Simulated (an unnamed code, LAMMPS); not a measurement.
# What went wrong? amorphous 67HfO2-33GeO2 (mol %) (72 atoms)

Program: the unnamed code. The cell: 16 Hf, 8 Ge and 48 O.

Input file input.yaml:

```yaml
crystal:
  lattice:
    - [10.05681, 0.0, 0.0]
    - [0.0, 10.05681, 0.0]
    - [0.0, 0.0, 10.05681]
  atoms:
    - { symbol: Hf, position: [0.80432, 0.77292, 0.49085] }
    - { symbol: Hf, position: [0.41037, 0.30669, 0.5193] }
    - { symbol: Hf, position: [0.34017, 0.72614, 0.87437] }
    - { symbol: Hf, position: [0.3178, 0.5043, 0.19938] }
    - { symbol: Hf, position: [0.89413, 0.40684, 0.46758] }
    - { symbol: Hf, position: [0.97484, 0.36585, 0.06349] }
    - { symbol: Hf, position: [0.68882, 0.24279, 0.786] }
    - { symbol: Hf, position: [0.42194, 0.03589, 0.96737] }
    - { symbol: Hf, position: [0.61134, 0.78406, 0.16886] }
    - { symbol: Hf, position: [0.26136, 0.18834, 0.20437] }
    - { symbol: Hf, position: [0.39652, 0.41016, 0.84344] }
    - { symbol: Hf, position: [0.81314, 0.05628, 0.98498] }
    - { symbol: Hf, position: [0.96266, 0.00915, 0.67262] }
    - { symbol: Hf, position: [0.99408, 0.68141, 0.2384] }
    - { symbol: Hf, position: [0.94306, 0.05616, 0.29777] }
    - { symbol: Hf, position: [0.63512, 0.53568, 0.65147] }
    - { symbol: Ge, position: [0.0969, 0.9341, 0.02716] }
    - { symbol: Ge, position: [0.46359, 0.69592, 0.45691] }
    [... 48 atom lines left out ...]
    - { symbol: O, position: [0.26603, 0.36948, 0.67943] }
    - { symbol: O, position: [0.03256, 0.49336, 0.6075] }
    - { symbol: O, position: [0.56416, 0.21216, 0.40468] }
    - { symbol: O, position: [0.74612, 0.06448, 0.19126] }
    - { symbol: O, position: [0.88128, 0.96237, 0.47514] }
    - { symbol: O, position: [0.14524, 0.08213, 0.33215] }
kpoints:
  mp_grid: { grid: [1, 1, 1] }
hamiltonian:
  xc: pbe
scf:
  occupations: { method: fixed }
  max_iter: 50
output:
  forces: true
magnetization:
  spin_polarized: [1, 2]
```

Started as:

```console
$ dft run input.yaml --threads 4 --pin off --max-ram 8192MiB --backend cpu --events-out ev --progress --plain --runs-dir out
```

The program printed:

```text
Error: YAML parse error: error: line 89 column 19: expected string scalar
  --> <input>:89:19
   |
87 |   forces: true
88 | magnetization:
89 |   spin_polarized: [1, 2]
   |                   ^ expected string scalar
```

Elapsed: 0.03 s, on 4 threads of Intel Xeon Platinum 8259CL at 2.50GHz (Skylake/Cascade Lake), shared host; peak memory 0.03 GiB.

What is at fault here, and what would mend it?

A value that the key doesn't take: magnetization.spin_polarized = [1, 2].

The fix is to take out magnetization.spin_polarized.

The program refused it before any cycle.

[Logs are printed without paths, hosts, clocks, repeated set-up lines and the standing remarks that a program may print on its own settings, such as how far it seeks lower states.]

[Hosts, paths, dates, database ids (printed as entryN), source tags and the programs' standing remarks are cut or masked in the printed files.]
